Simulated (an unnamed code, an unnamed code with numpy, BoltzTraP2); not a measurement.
## What limits the mobility in LiCuBr2 (invented, CuAu-ordered zincblende type)

Aim: how strongly do carriers in LiCuBr2 (invented, CuAu-ordered zincblende type) couple to the lattice, and what mobility can be expected? The cell was relaxed beforehand at this level; its volume lies 10.4 % under that of the starting entry.

Program: the unnamed code. Level of theory: DFT PBEsol, scalar-relativistic, plane waves, PAW. Results are calculated unless marked as measured.

## (1) The structure

It takes space group P-4m2 (No. 115, tetragonal). The conventional cell has a = 4.032 Å, b = 4.032 Å, c = 5.653 Å, α = 90.00°, β = 90.00°, γ = 90.00°. Li has 4 Br at 2.50 Å nearest. Cu has 4 Br at 2.43 Å nearest. Br has 2 Cu at 2.43 Å and 2 Li at 2.50 Å nearest. Farther neighbours and most contacts between anions are not listed.

## (2) Tight relaxation

The runs that follow take small differences, which need a base closer to rest than an ordinary relaxation gives.

input.yaml reads:

```yaml
crystal:
  lattice:
    - [4.0320866553, 0.0, 0.0]
    - [0.0, 4.0320866553, 0.0]
    - [0.0, 0.0, 5.6528217924]
  atoms:
    - { symbol: Li, position: [0.0, 0.0, 0.0] }
    - { symbol: Cu, position: [0.5, 0.5, 0.5] }
    - { symbol: Br, position: [0.0, 0.5, 0.2610941392] }
    - { symbol: Br, position: [0.5, 0.0, 0.7389058608] }
kpoints:
  mp_grid: { grid: [8, 8, 6] }
hamiltonian:
  xc: pbesol
scf:
  occupations: { method: fixed }
output:
  forces: true
  stress: true
  eigenvalues: true
relax:
  adjacent_minimum: "off"
  f_tol: 0.001
  max_steps: 60
  cell: { stress_tol: 0.01 }
```

Started as:

```console
$ dft run input.yaml --threads 2 --pin off --max-ram 5120MiB --backend cpu --events-out ev --progress --plain --runs-dir out
```

Numbers of over 12 decimals in the logs are rounded to 6 here.

The program printed:

```text
Engine: dft, aarch64-unknown-linux-gnu
Pseudopotentials: kind: paw
Pseudopotential: Li, paw, valence charge 3, recommended cutoff 420 eV (normal), Li.paw
Pseudopotential: Cu, paw, valence charge 19, recommended cutoff 420 eV (normal), Cu.paw
Pseudopotential: Br, paw, valence charge 7, recommended cutoff 420 eV (normal), Br.paw
Functional definition: PBEsol
  exchange = pbesol_x
[...]
F+E_penalty+E_count = -12268.19571700 eV   max|allowed force component| = 3.538e-4 eV/Å   (the final SCF, on the basis selected at the relaxed cell)
  cell:  # Å, volume = 91.8884 Å³
    - [4.034569, 0.0, 0]
    - [0.0, 4.034569, 0.0]
    - [0, 0.0, 5.645032]
  atoms:
    - { symbol: Li, position: [0, 0.0, 0] }
    - { symbol: Cu, position: [0.5, 0.5, 0.500000] }
    - { symbol: Br, position: [0, 0.5, 0.261105] }
    - { symbol: Br, position: [0.5, 0.0, 0.738895] }
[key lines of the parts left out:]
SCF converged after 6 iterations
Free energy (F): -12268.195717 eV
Fermi energy:    4.691189 eV
P = ⅓ Tr σ = 0.0023 GPa (0.023 kbar)
```

The job ended after 46 s (2 threads of Arm Neoverse N1, shared host; peak memory 0.4 GiB).

Step by step:

```tsv
step	energy less that of the first step (eV)	largest force component (eV/Å)	pressure (GPa)	volume (Å³)
1	0.0000	0.0008	0.00	91.90
2	0.0000	0.0003	0.00	91.90
3	0.0000	0.0004	0.00	91.89
4*	0.0000	0.0004	0.00	91.89
```

Relaxation steps marked * repeat the geometry before them on a plane-wave basis chosen anew for their cell, so energy and pressure can jump there.

The run keeps the 8 symmetry operations that it works with, so distortions that break them were not tested.

```tsv
conventional cell, symmetrised	before	after	change
a (Å)	4.032	4.035	+0.1 %
b (Å)	4.032	4.035	+0.1 %
c (Å)	5.653	5.645	-0.1 %
volume (Å³/atom)	22.98	22.97	-0.0 %
```

The relaxed structure:

```cif
data_structure
_symmetry_space_group_name_H-M 'P 1'
_symmetry_Int_Tables_number 1
_cell_length_a 4.0346
_cell_length_b 4.0346
_cell_length_c 5.6450
_cell_angle_alpha 90.000
_cell_angle_beta 90.000
_cell_angle_gamma 90.000
_cell_volume 91.89
loop_
_atom_site_label
_atom_site_type_symbol
_atom_site_fract_x
_atom_site_fract_y
_atom_site_fract_z
_atom_site_occupancy
Li1 Li 0.00000 0.00000 0.00000 1
Cu2 Cu 0.50000 0.50000 0.50000 1
Br3 Br 0.00000 0.50000 0.26111 1
Br4 Br 0.50000 0.00000 0.73889 1
```

This step gave:

- free energy: -12268.1957 eV
- pressure: 0.002295 GPa
- energy per atom: -3067.0489 eV
- volume per atom: 22.97 Å³
- VBM k: 0, 0, 0
- CBM k: 0, 0, 0
- gap on the ground-state mesh: 1.656 eV
- direct gap on the ground-state mesh: 1.656 eV

The cell shrank by 0.0 % in volume.

## (3) Curvature at the band edges

The curvature is taken from levels at small steps around each extremum, in 13 directions and at two step lengths.

input.yaml reads:

```yaml
crystal:
  lattice:
    - [4.0345694309, 0.0, 0.0]
    - [0.0, 4.0345694309, 0.0]
    - [0.0, 0.0, 5.6450320083]
  atoms:
    - { symbol: Li, position: [0.0, 0.0, 0.0] }
    - { symbol: Cu, position: [0.5, 0.5, 0.5] }
    - { symbol: Br, position: [0.0, 0.5, 0.2611053119] }
    - { symbol: Br, position: [0.5, 0.0, 0.7388946881] }
kpoints:
  mp_grid: { grid: [8, 8, 6] }
hamiltonian:
  xc: pbesol
scf:
  occupations: { method: gaussian, width: 0.01 }
  n_extra_bands: 10
output:
  eigenvalues: true
  eigenstates:
    kpoints:
      - [0.0, 0.0, 0.0]
      - [0.005136973, 0.0, 0.0]
      - [0.0, 0.005136973, 0.0]
      - [0.0, 0.0, 0.007187478]
      - [0.003632389, 0.003632389, 0.0]
      - [0.003632389, -0.003632389, 0.0]
      - [0.003632389, 0.0, 0.005082314]
      - [0.003632389, 0.0, -0.005082314]
      [... 98 more points cut here ...]
checkpoint:
  read: start.run
  write: ck
  compress: false
  write_wavefunctions: false
  write_every: 100000
```

The program printed:

```text
Warning: checkpoint.read: basis.xc_grid differs: saved 2, current 1 (points along each axis for each point of the dense box; where the key is left out runs that use forces, runs that use the stress, dielectric runs by a finite field, finite-displacement phonons, runs of phonons.displacement_patterns under a GGA or a meta-GGA, phonons by method: dfpt, dielectric runs by the response, runs on support functions, runs on [...]
[...]
--- Band table (eV; the first three rows and the last of 60) ---
  k-point 0: bands = [... 14 lower, 3.6096, 4.5728, 4.6912, 4.6912, 6.3471, 7.9494, 9.8073, 11.1932, ... 6 higher]
  k-point 1: bands = [... 14 lower, 3.6023, 4.4745, 4.6499, 4.6499, 6.7508, 8.0731, 9.8019, 11.1313, ... 6 higher]
  k-point 2: bands = [... 14 lower, 3.5874, 4.3683, 4.5687, 4.5687, 7.5827, 8.3575, 9.6751, 11.0969, ... 6 higher]
  k-point 59: bands = [... 14 lower, 3.5289, 3.5757, 3.7473, 3.9388, 9.8355, 9.8355, 10.5431, 11.9175, ... 6 higher]
[key lines of the parts left out:]
SCF converged after 3 iterations
Free energy (F): -12268.195817 eV
Fermi energy:    5.519207 eV
```

Run time: 29 s. Hardware: 2 threads; peak memory 0.4 GiB.

This step gave:

| Property | Result |
| --- | --- |
| free energy | -12268.1958 eV |
| energy per atom | -3067.0490 eV |
| gap | 1.656 eV |
| least direct gap at the extrema | 1.656 eV |

Principal masses from central differences at 0.008 and 0.03 1/Å; none where several bands meet, where no mass tensor could be fitted or where the gap at the point is too small for a parabola. Band extrema:

```tsv
band	point	k1	k2	k3	valleys in the zone	degeneracy	E - E_VBM (eV)	direct gap there (eV)	m1 (m_e)	m2 (m_e)	m3 (m_e)	DOS mass of one valley (m_e)	conductivity mass (m_e)	non-parabolicity (1/eV)
conduction	Γ	0	0	0	1	1	1.656	1.656	0.27	0.27	0.285	0.275	0.275	-
valence	Γ	0	0	0	1	2	0	1.656	-	-	-	-	-	-
```

The refined gap is 1.656 eV, within a few meV of the value on the ground-state mesh.

## (4) Deformation potentials

Levels of different cells share no zero. Differences between bands need none; single edges are taken against the potential at the nuclei and a deep semicore band.

This step: DFT PBEsol, scalar-relativistic, plane waves, PAW (unnamed code with numpy post-processing).

This step gave:

| Property | Result |
| --- | --- |
| modulus for uniform scaling (Voigt) | 32 GPa |
| conduction volume potential | -4.184 eV, from the deepest semicore band |
| valence volume potential | -1.898 eV, from the deepest semicore band |
| longitudinal constants | 50.3, 50.3, 36.9 GPa, along x, y and z of the run's Cartesian frame, ions relaxed |
| effective acoustic potentials | 4.14, 1.86 eV, electrons and holes, as the scattering model takes them: the volume part, with a shear part where a uniaxial potential or b and d were obtained; below cubic symmetry the r.m.s. over the strain directions that were run, each counted once |
| bulk modulus | 31.8 GPa |
| volume deformation potential of the gap | -2.286 eV, dE_gap/dlnV |
| pressure coefficient of the gap | 73 meV/GPa |

Central differences at +-0.005; hydro per unit volume strain; mean over a degenerate set; potential at the nuclei: smooth potential under a Gaussian of 0.2 Å, mean over atoms; neither reference gives absolute potentials. Deformation, by row:

```tsv
strain	band	point	kx (Å⁻¹)	ky (Å⁻¹)	kz (Å⁻¹)	dE/d(strain), from the electrostatic potential at the nuclei (eV)	the same from the deepest semicore band (eV)	lowest branch less the mean (eV)	highest branch less the mean (eV)
hydro	conduction	Γ	0	0	0	-2.861	-4.184	-	-
hydro	valence	Γ	0	0	0	-0.576	-1.898	0	0
xx	conduction	Γ	0	0	0	-3.123	-4.298	-	-
xx	valence	Γ	0	0	0	-0.945	-2.12	-0.516	0.516
zz	conduction	Γ	0	0	0	-2.353	-3.971	-	-
zz	valence	Γ	0	0	0	0.161	-1.457	0	0
```

One per cent more volume, by uniform scaling, moves the gap of 1.66 eV by -23 meV.

## (5) Linear response at Γ

Polar scattering is set by the two dielectric constants and the longitudinal optical modes, which linear response at the zone centre gives.

This step: DFT PBEsol, scalar-relativistic, plane waves, PAW (unnamed code).

input.yaml, the sections that differ from step 3:

```yaml
scf:
  occupations: { method: fixed }
output:
  eigenvalues: true
phonons:
  method: dfpt
  dielectric: true
  rigid_motions: translations
# crystal, kpoints, hamiltonian: as in step 3
# checkpoint: removed
```

The program printed:

```text
[...]
Crystal: 4 atoms, lattice volume = 91.888 Å³
Basis set: ecut = 420 eV, 1811 PW (Γ), exchange–correlation on 54×54×80 points (8 copies of the dense FFT grid, shifted against one another)
Bands: 22, of which v1, the nominal top of the filled ones, is band 18 counted from 1 (17 counted from 0)
Symmetry: 8 space group operations
k-points: 196 of 384 (irreducible under 1 space group operation, time reversal used)
[...]
optical modes at Γ + LO–TO along q̂ = [1.0000, 0.0000, 0.0000]:
      ω (cm⁻¹)  modes    IR ((D/Å)²/amu)
[...]
optical modes at Γ + LO–TO along q̂ = [0.0000, 1.0000, 0.0000]:
      ω (cm⁻¹)  modes    IR ((D/Å)²/amu)
[...]
optical modes at Γ + LO–TO along q̂ = [0.0000, 0.0000, 1.0000]:
      ω (cm⁻¹)  modes    IR ((D/Å)²/amu)
[...]
142.50      1             0.0000
        160.38      2             1.5926
        300.28      2             7.0010
        378.14      1             5.7338
[key lines of the parts left out:]
SCF converged after 10 iterations
Free energy (F): -12268.195717 eV
Fermi energy:    4.691191 eV
```

It took 6.8 min on 2 threads; peak memory 1.9 GiB; 13 min of CPU time.

This step gave:

| Quantity | Value |
| --- | --- |
| free energy | -12268.1957 eV |
| energy per atom | -3067.0489 eV |
| point group | -42m |

ε∞:

```
4.15 0.00 0.00
0.00 4.15 0.00
0.00 0.00 3.81
```

ε₀ (ions relaxed, fixed cell):

```
5.84 0.00 0.00
0.00 5.84 0.00
0.00 0.00 5.68
```

Born charge (rows field, columns displacement) (e), principal values of the symmetric part by kind of site:

```tsv
atom	atoms with these values	low	middle	high	mean
Li1	1	0.99	0.99	1.25	1.07
Cu2	1	0.80	1.09	1.09	0.99
Br3	2	-1.15	-1.02	-0.93	-1.03
```

In full for Cu2:

```
1.09 0.00 0.00
0.00 1.09 0.00
0.00 0.00 0.80
```

Transverse modes. Infrared lines, with heights relative to the strongest:

```tsv
position (cm⁻¹)	label	IR intensity ((D/A)^2/amu), degenerate modes summed, relative
50	E	0.2
131	B2	7.4
142	A1	0.0
160	E	23
300	E	100
330	B2	78
```

No LO-TO term; unit eigenvectors of the mass-weighted matrix. Modes at Γ, with each element's share of the kinetic energy:

```tsv
mode	frequency (cm⁻¹)	symmetry	Li %	Cu %	Br %
1	0.0	-	3	28	69
2	0.0	-	3	28	69
3	0.0	-	3	28	69
4	50.1	E	6	29	66
5	50.1	E	6	29	66
6	131.1	B2	0	72	28
7	142.5	A1	0	0	100
8	160.4	E	0	44	56
9	160.4	E	0	44	56
10	300.3	E	91	0	9
11	300.3	E	91	0	9
12	329.7	B2	97	0	3
```

Displacements in mode 4 (50.1 cm⁻¹), the largest set to 1:
```
Li1  0.11  1.00  0.00
Cu2 -0.08 -0.75  0.00
Br3 -0.04  0.92  0.00
Br4  0.10 -0.41  0.00
```

Displacements in mode 12 (329.7 cm⁻¹), the largest set to 1:
```
Li1  0.00  0.00  1.00
Cu2  0.00  0.00 -0.02
Br3  0.00  0.00 -0.04
Br4  0.00  0.00 -0.04
```

The ions raise the dielectric constant from 4.04 to 5.79, as means over the axes. At Γ itself the modes leave out the LO-TO term; with it the longitudinal polar modes lie above their transverse partners.

## (6) Polaron and mobility models

The masses and dielectric data now enter closed formulas: Feynman's polaron for polar coupling, and, with the potentials and the stiffness, relaxation times for acoustic, polar and impurity scattering.

This step: DFT PBEsol, scalar-relativistic, plane waves, PAW (unnamed code with numpy post-processing).

This step gave:

```
electron hydrogenic level          : 112 meV, effective-mass donor or acceptor, conductivity mass and static constant
electron bohr radius               : 11.1 Å
Fröhlich estimate of the gap shift : -112.6 meV, zero-point, weak-coupling estimate
```

Parabolic valleys; elastic rates added, polar scattering with in-scattering (Rode's ladder). Electrons at 300 K, model:

```tsv
n = N_ionised (cm^-3)	mobility (cm²/Vs)	|S| (uV/K)	conductivity (S/cm)	power factor (uW/cm K²)
1.00e15	218	884	0.0349	0.0272
1.00e16	207	689	0.332	0.158
1.00e17	171	504	2.74	0.695
1.00e18	121	329	19.3	2.09
1.00e19	93.2	159	149	3.75
1.00e20	71.2	49	1140	2.72
```

Parabolic valleys; elastic rates added, polar scattering with in-scattering (Rode's ladder). Holes at 300 K, model:

```tsv
n = N_ionised (cm^-3)	mobility (cm²/Vs)	|S| (uV/K)	conductivity (S/cm)	power factor (uW/cm K²)
1.00e15	8.54	1227	0.00137	0.00206
1.00e16	8.47	1030	0.0136	0.0144
1.00e17	8.05	835	0.129	0.0899
1.00e18	6.63	650	1.06	0.449
1.00e19	4.73	471	7.58	1.68
1.00e20	4.25	268	68	4.91
```

Isotropic Froehlich model, one effective LO mode; binding, v, w, mass and radius near 0 K, while the mobility takes v and w at 300 K. Polarons, by row:

```tsv
carrier	Froehlich alpha	alpha hw (meV)	Feynman binding energy (meV)	v	w	model mass v²/w² (band masses)	radius (Å)	Hellwarth mobility at 300 K (cm²/Vs)
electron	0.747	28.1	28.5	3.03	2.85	1.13	56.6	157
hole	2.25	84.5	87.6	3.24	2.63	1.52	10.5	4.64
```

300 K, model. Mobility against carriers; values in cm²/Vs:

```tsv
carriers (cm^-3)	electron, mobility	hole, mobility
1.0e15	218	8.54
1.0e16	207	8.47
1.0e17	171	8.05
1.0e18	121	6.63
1.0e19	93.2	4.73
1.0e20	71.2	4.25
```

Models at n = N_ionised = 1e16 cm^-3; no intervalley or optical deformation scattering. The electron mobility by temperature; values in cm²/Vs:

```tsv
temperature (K)	Hellwarth polaron	acoustic	polar optical	impurity	total
100	1490	21300	6630	4750	1820
150	471	11600	1340	7370	825
200	271	7560	564	10200	438
300	157	4120	233	16400	207
400	119	2670	153	23300	140
500	99.3	1910	120	30600	111
700	78.8	1160	92.3	46600	83.5
```

Models at n = N_ionised = 1e16 cm^-3; no intervalley or optical deformation scattering. Hole mobility against temperature; values in cm²/Vs:

```tsv
temperature (K)	Hellwarth polaron	acoustic	polar optical	impurity	total
100	42.7	478	271	1170	124
150	13.5	260	54.6	1910	40.5
200	7.8	169	23	2730	19.2
300	4.64	91.9	9.51	4550	8.47
400	3.61	59.7	6.23	6580	5.58
500	3.09	42.7	4.9	8780	4.33
700	2.54	25.8	3.76	13600	3.19
```

Formulas: α = (e²/4πε₀ħ)(1/ε∞ − 1/ε₀)√(m/2ħω) with the density-of-states mass of one valley; Feynman's variational v and w at temperature (Ōsaka), with Hellwarth's mobility on the conductivity mass; acoustic rate ∝ D² kT g(E)/C; Brooks–Herring impurities; elastic rates added at each energy, and the polar term solved with its in-scattering on Rode's ladder of energies E ± ħω; hydrogenic level 13.6 eV · m/ε₀² on the conductivity mass. The relaxation-time rows were computed again from the same inputs, since a first pass had left out the in-scattering and read low.

The models took:

| Item | Value |
| --- | --- |
| masses from | DFT PBEsol, scalar-relativistic, plane waves, PAW  |
| coupling from | DFT PBEsol, scalar-relativistic, plane waves, PAW  |
| ε∞ | 4.037  |
| ε static | 5.787  |
| LO energy | 37.61 meV, effective (Hellwarth-Biaggio B) |
| longitudinal modulus | 45.8 GPa |
| potential reference | deepest semicore band  |
| electron DOS mass | 0.275 m_e, one valley and band |
| electron conductivity mass | 0.275 m_e |
| electron valleys or bands | 1  |
| electron deformation potential | 4.14 eV (0.5 at least) |
| hole DOS mass | 2.49 m_e, one valley and band |
| hole conductivity mass | 2.24 m_e |
| hole valleys or bands | 2  |
| hole deformation potential | 1.86 eV (0.5 at least) |

## (7) Results

- electron polaron: α = 0.747, binding 28.5 meV, Hellwarth mobility (polar modes) 157 cm²/Vs at 300 K
- hole polaron: α = 2.25, binding 87.6 meV, Hellwarth mobility (polar modes) 4.64 cm²/Vs at 300 K
- electron mobility, model, 300 K, 1e17 cm⁻³: 171 cm²/Vs
- hole mobility, model, 300 K, 1e17 cm⁻³: 8.05 cm²/Vs
- electron hydrogenic level: 112 meV, effective-mass donor or acceptor, conductivity mass and static constant
- electron bohr radius: 11.1 Å
- Fröhlich estimate of the gap shift: -112.6 meV, zero-point, weak-coupling estimate

**Reading.** The relaxation-time mobilities include in-scattering, computed again from the inputs after a first pass without it. The electron couples weakly to the polar modes (α under 1), and a band picture holds. The hole couples with intermediate strength, and forms a large polaron of raised mass. The continuum model cannot tell whether a carrier traps itself on a few atoms, as holes do in many halides and oxides. Two models stand side by side: the polaron model dresses the carrier and counts polar modes alone, while the relaxation-time model keeps the bare mass and adds acoustic and impurity scattering, so their mobilities need not agree. Hellwarth's formula also reads low where kT is well under the phonon energy, by about 3kT/2ħω. For electrons at 300 K and 1e16 cm⁻³ the polar optical scattering limits the model's mobility. For holes at 300 K and 1e16 cm⁻³ the polar optical scattering limits the model's mobility. These are closed-form models on parabolic, isotropic bands, good for trends. They leave out intervalley, optical deformation and piezoelectric scattering, so where polar coupling is weak the mobilities can be several times too high, for holes up to ten times. Semilocal functionals usually give gaps that are too small, and light masses that are too light along with them. Spin–orbit coupling is left out, which can shift and split bands of the heavier elements. The structure was built on a prototype and is not known to exist; its stability against other structures was not tested.

[Launcher and loader lines and one remark on files are left out of these logs.]

[Logs are printed without paths, hosts, clocks, repeated set-up lines and the standing remarks that a program may print on its own settings, such as how far it seeks lower states.]

[Hosts, paths, dates, database ids (printed as entryN), source tags and the programs' standing remarks are cut or masked in the printed files.]
